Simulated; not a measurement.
# ZrSe2 (1T monolayer): the gap up the ladder of methods, part 2 of 2

What gap does each level of theory give for ZrSe2 (1T monolayer), and in what time?

Density functionals, hybrids and G0W0, plane waves, PAW. Known limits of the many-body steps: finite bands, screening cutoff and k mesh; no spin-orbit coupling in G0W0; screening cutoff under 40 eV in some runs.

So far. Step 4 (HSE06 on the 6×6×1 mesh): Over mesh and listed points the gap is 1.023 eV, from k = Γ to k = (0.500, 0.000, 0.000). The least direct gap found is 1.830 eV, at k = Γ. HSE06 against LDA: 1.023 − 0.293 = +0.730 eV. The runs also differ in occupations, so how much of this comes from the functional alone is not known. Step 5 (G0W0@LDA, 6×6×1 mesh, 418 empty bands, screening to 65 …): Over 6 of 7 irreducible mesh points the G0W0 gap is 1.020 eV, from k = Γ to k = (0.000, -0.500, 0.000).

In doubt: masses and optical values from hybrid runs of this build are listed as unsure (step 6), which bears on the screening that GW takes from such a start.

## (6) G0W0@HSE06, 6×6×1 mesh, 194 empty bands, screening to 39 eV

This step: G0W0 on HSE06, plane waves, PAW.

Input file input.yaml:

```yaml
crystal:
  lattice:
    - [3.7181811672, 0.0, 0.0]
    - [-1.8590905836, 3.2200393467, 0.0]
    - [0.0, 0.0, 29.4]
  atoms:
    - { symbol: Zr, position: [0.0, 0.0, 0.5] }
    - { symbol: Se, position: [0.3333333333, 0.6666666667, 0.5531120777] }
    - { symbol: Se, position: [0.6666666667, 0.3333333333, 0.4468879223] }
  periodic: [true, true, false]
kpoints:
  mp_grid: { grid: [6, 6, 1] }
hamiltonian:
  xc: hse06
scf:
  occupations: { method: fixed }
gw:
  n_empty_bands: 194
  ecut_chi: 39
  qp_bands: [v2, c2]
  qp_kpoints: band_edges
  screening: { model: contour_deformation }
```

On the command line:

```
> dft run input.yaml --threads 4 --pin off --max-ram 17510MiB --backend cpu --events-out ev --progress --plain --runs-dir out
```

Numbers of over 12 decimals in the logs are rounded to 6 here.

The program printed:

```text
[...]
Crystal: 3 atoms, lattice volume = 351.997 Å³
Basis set: ecut = 420 eV, 6879 PW (Γ)
Bands: 27, of which v1, the nominal top of the filled ones, is band 22 counted from 1 (21 counted from 0)
Symmetry: 12 space group operations
[...]
k-points: 7 of 36
[...]
SCF iter   1: F=—  HF=-15125.974206 eV  |F-HF|=—  |Δ(HF+E_count)|=         —  Δρ=6.77e-4  dr2=4.06e-3  ethr=1.77e-3  ⟨swp⟩=7.7  Hψ=810  notcnv=0
[...]
1    23     -4.2409    -9.9641    -3.9547   -14.5839  0.7432    -3.5584    -3.5758  root
     1    24     -3.3076   -10.6815    -4.2609   -15.6322  0.7282    -2.5964    -2.6178  root
[...]
5    21     -8.4285   -17.2406     2.1876   -15.1860  0.7211    -8.2960    -8.2955  root
     5    22     -7.7790   -17.3090     2.1847   -15.2294  0.7320    -7.6744    -7.6739  root
     5    23     -4.0131    -9.9963    -3.8609   -14.5011  0.7396    -3.3521    -3.3692  root
     5    24     -2.6952   -10.1576    -4.5990   -15.4110  0.7196    -2.0225    -2.0408  root
[key lines of the parts left out:]
Free energy (F): -15131.613956 eV
Fermi energy:    -6.008490 eV
```

The job ended after 4.1 min (4 threads of Arm Neoverse V1, shared host; peak memory 8.4 GiB; 15 min of CPU time).

Numbers from this step:

| Quantity | Value |
| --- | --- |
| bands summed | 216 |
| plane waves in the screening matrix | 167 |
| G0W0 gap over the corrected points | 1.461 eV |
| k of the valence top | 0, 0, 0 |
| k of the conduction bottom | 0, -0.5, 0 |
| starting gap on the mesh | 1.023 eV |
| Z at the valence top | 0.7581 |
| Z at the conduction bottom | 0.7504 |
| least direct G0W0 gap over the corrected points | 2.328 eV |

Over 6 of 7 irreducible mesh points the G0W0 gap is 1.461 eV, from k = Γ to k = (0.000, -0.500, 0.000). The HSE06 gap of this run on the mesh is 1.023 eV. The two states that bound the G0W0 gap lie that far apart at the start, so the correction of the gap is 1.461 − 1.023 = +0.438 eV. G0W0@HSE06 against G0W0@LDA with 440 bands: 1.461 − 1.020 = +0.441 eV. The runs also differ in empty bands (418 and 194) and screening cutoff (eV) (65.0 and 39), so how much of this comes from the start alone is not known.

## (7) The ladder

Each gap is the least one over the points named; times are wall times on shared hosts, not benchmarks. A G0W0 time includes the run's own self-consistent start. Runs with listed points see these and the mesh alone, so an edge that moves elsewhere is missed. Rows marked * are further runs, not shown as steps, whose inputs differ from the G0W0 step on the same start in the columns given; solver thresholds can differ too. Symmetry makes (0.500, 0.000, 0.000) and (0.000, -0.500, 0.000) one point.

| level | mesh | files, cutoff | bands summed, screening | points | gap (eV) | valence top | conduction bottom | least direct gap (eV) | time |
| --- | --- | --- | --- | --- | --- | --- | --- | --- | --- |
| LDA | 6×6×1 | soft_2 PAW, 420 eV | - | mesh and path | 0.293 | Γ | (0.500, 0.000, 0.000) | 1.000 | 3.6 s |
| LDA+SOC | 6×6×1 | soft_2 PAW, 420 eV | - | mesh and listed points | 0.132 | Γ | (0.500, 0.000, 0.000) | 0.832 | 12 s |
| HSE06 | 6×6×1 | soft_2 PAW, 420 eV | - | mesh and listed points | 1.023 | Γ | (0.500, 0.000, 0.000) | 1.830 | 69 s |
| G0W0@LDA* | 6×6×1 | soft_2 PAW, 420 eV | 194, 36 eV | 6 of 7 irreducible mesh points | 0.926 | Γ | (0.000, -0.500, 0.000) | 1.709 | 34 s |
| G0W0@LDA | 6×6×1 | soft_2 PAW, 420 eV | 440, 65 eV | 6 of 7 irreducible mesh points | 1.020 | Γ | (0.000, -0.500, 0.000) | 1.831 | 2.3 min |
| G0W0@HSE06 | 6×6×1 | soft_2 PAW, 420 eV | 216, 39 eV | 6 of 7 irreducible mesh points | 1.461 | Γ | (0.000, -0.500, 0.000) | 2.328 | 4.1 min |

## (8) Summary of results

* LDA, over mesh and path: 0.293 eV
* LDA+SOC, over mesh and listed points: 0.132 eV
* HSE06, over mesh and listed points: 1.023 eV
* G0W0@LDA (440 bands, 6×6×1), over 6 of 7 irreducible mesh points: 1.020 eV
* G0W0@HSE06, over 6 of 7 irreducible mesh points: 1.461 eV
* known limits: finite bands, screening cutoff and k mesh; no spin-orbit coupling in G0W0; screening cutoff under 40 eV in some runs

**Reading.** The rows run from 0.132 eV (LDA+SOC) to 1.461 eV (G0W0@HSE06). They differ in bands and screening cutoff of G0W0 and the points over which the gap was sought as well as in level, so only pairs that share these are like for like. LDA+SOC against LDA: 0.132 − 0.293 = −0.161 eV, with the same mesh, set of files (read in its fully relativistic form for the spin-orbit run) and cutoff, and both edges at the same k points. The spin-orbit run sees mesh and listed points alone, so its gap is an upper bound: the coupling can move an edge off these points, and the change over the zone, its sign included where it is small, is not known. G0W0@LDA (440 bands, 6×6×1) moves the gap of its own start on the mesh by 1.020 − 0.293 = +0.727 eV, between the same two levels. Both edges that LDA shows over mesh and path lie at k points where levels were corrected. Levels at other points were not corrected, so a lower G0W0 gap elsewhere in the zone is not ruled out. G0W0@HSE06 moves the gap of its own start on the mesh by 1.461 − 1.023 = +0.438 eV, between the same two levels. Both edges that HSE06 shows over mesh and listed points lie at k points where levels were corrected. Levels at other points were not corrected, so a lower G0W0 gap elsewhere in the zone is not ruled out. What spin-orbit coupling does to the G0W0 levels was not computed, so no sum with the G0W0 gap is formed. For G0W0@LDA: from 194 bands and 36 eV to 440 bands and 65 eV the gap moves by 1.020 − 0.926 = +0.094 eV; bands and screening cutoff rise together, so their parts are not told apart. Two runs can't test a law of convergence, so the limit is not known. The other G0W0 rows are shown at one basis each (216 bands), so their distance from the limit is not known here. The G0W0 runs are scalar-relativistic. No pair of G0W0 runs that differ in the mesh alone is shown (6×6×1 is a supercell whose nearest images lie 22 Å apart), so the error from the mesh is not known here. G0W0 is shown with one set of atomic data (soft_2 PAW), so the error from the files is not known here. A screening cutoff under 40 eV is crude: G0W0@HSE06 with 216 bands at 39 eV and G0W0@LDA with 194 bands at 36 eV.

[Paths, hosts, dates, memory and timing lines, banners, echoed tables and standing remarks are left out of the program output.]

[Logs are printed without paths, hosts, clocks, repeated set-up lines and the standing remarks that a program may print on its own settings, such as how far it seeks lower states.]

[Runs of the session that timed out or met a known fault of the program may be left out.]

[Cells called generated may have been cut or substituted from an entry of the Crystallography Open Database or the Materials Project.]

[Hosts, paths, dates, database ids (printed as entryN), source tags and the programs' standing remarks are cut or masked in the printed files.]
